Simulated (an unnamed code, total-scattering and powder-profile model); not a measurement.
**Reading a pair distribution function**

The sample is crystalline TiRuSe2S2. G(r) = 4πr[ρ(r) − ρ₀] is calculated in real space: each pair gives a Gaussian of variance (Ui + Uj)(1 − δ₂/r² + Qbroad²r²) and weight bi bj/⟨b⟩², damped by exp(−(Qdamp r)²/2) and cut at Qmax. Settings: X-ray weights (bi = Z), Uiso Ru 0.0095, Se 0.0133, Ti 0.0119, S 0.0154 Å², Qmax 25 Å⁻¹, Qdamp 0.04 Å⁻¹, Qbroad 0 Å⁻¹, δ₂ 2.5 Å², r up to 15.0 Å.

r in Å, G in Å⁻²: 1.00 -0.7, 1.20 -0.8, 1.40 -0.9, 1.60 -1.1, 1.80 -1.2, 2.00 -1.4, 2.20 -0.8, 2.40 3.5, 2.60 1.4, 2.80 -1.7, 3.00 -1.4, 3.20 2.1, 3.40 3.0, 3.60 -0.1, 3.80 -1.4, 4.00 -1.0, 4.20 -1.0, 4.40 -1.7, 4.60 -0.6, 4.80 0.1, 5.00 -0.8, 5.20 0.4, 5.40 0.5, 5.60 0.9, 5.80 2.2, 6.00 -0.5, 6.20 -2.6, 6.40 -0.6, 6.60 2.4, 6.80 3.6, 7.00 -0.2, 7.20 -2.0, 7.40 -2.5, 7.60 -1.5, 7.80 -1.1, 8.00 0.2, 8.20 1.9, 8.40 2.0, 8.60 1.4, 8.80 2.5, 9.00 2.5, 9.20 -1.6, 9.40 -3.4, 9.60 -2.9, 9.80 -1.8, 10.00 -1.5, 10.20 0.0, 10.40 2.0, 10.60 2.3, 10.80 1.1, 11.00 0.1, 11.20 -0.5, 11.40 -0.6, 11.60 0.9, 11.80 -0.6, 12.00 -0.9, 12.20 0.2, 12.40 -1.7, 12.60 -2.8, 12.80 0.3, 13.00 2.3, 13.20 2.5, 13.40 1.8, 13.60 0.9, 13.80 -0.1, 14.00 0.0, 14.20 -1.3, 14.40 -1.9, 14.60 -0.4, 14.80 1.5, 15.00 -0.2

**Question.** Assign the peaks at low r and give the coordination.

| maximum (Å) | G (Å⁻²) | heaviest pairs near it |
| --- | --- | --- |
| 2.46 | 4.1 | Ru–Se 2.482 Å, 4 per Ru on average; Se–Ti 2.496 Å, 1 per Se on average; Ru–S 2.377 Å, 2 per Ru on average |
| 3.33 | 3.6 | Ru–Ti 3.256 Å, 4 per Ru on average; Se–Se 3.324 to 3.395 Å, 3 per Se on average; Se–S 3.230 to 3.383 Å, 6 per Se on average |
| 4.11 | -0.8 | Se–Ti 4.213 Å, 2 per Se on average; Ru–S 4.144 Å, 4 per Ru on average |

Weights bi bj/⟨b⟩² an atom pair: Ru–Ru 2.53, Ru–Se 1.95, Ru–Ti 1.26, Ru–S 0.92, Se–Se 1.51, Se–Ti 0.98, Se–S 0.71, Ti–Ti 0.63, Ti–S 0.46, S–S 0.33.

Below the shortest distance G follows −4πρ₀r with ρ₀ = 0.0542 Å⁻³, a slope of -0.681 Å⁻³. The cut at Qmax adds ripples of period 2π/Qmax = 0.25 Å.

The structure:

Space group P2/m (no. 10), a = 5.5581 Å, b = 3.3947 Å, c = 5.8704 Å, β = 92.47°.

| site | atom | x | y | z |
| --- | --- | --- | --- | --- |
| 1e | Ru | 1/2 | 1/2 | 0 |
| 2m | Se | 0.3331 | 0 | 0.7282 |
| 1a | Ti | 0 | 0 | 0 |
| 2n | S | 0.8279 | 1/2 | 0.7531 |

The structure is made up (other elements in a known structure type) and was relaxed with DFT (PBEsol) in that symmetry; it need not be stable.

The run (unnamed code, cell relaxation, PBEsol, TiRuSe2S2, 6 atoms, k-mesh 5×8×5, cutoff 420 eV) took 47 s on 4 threads of Arm Neoverse V1, shared host.

[A formula made up here can match a known compound.]
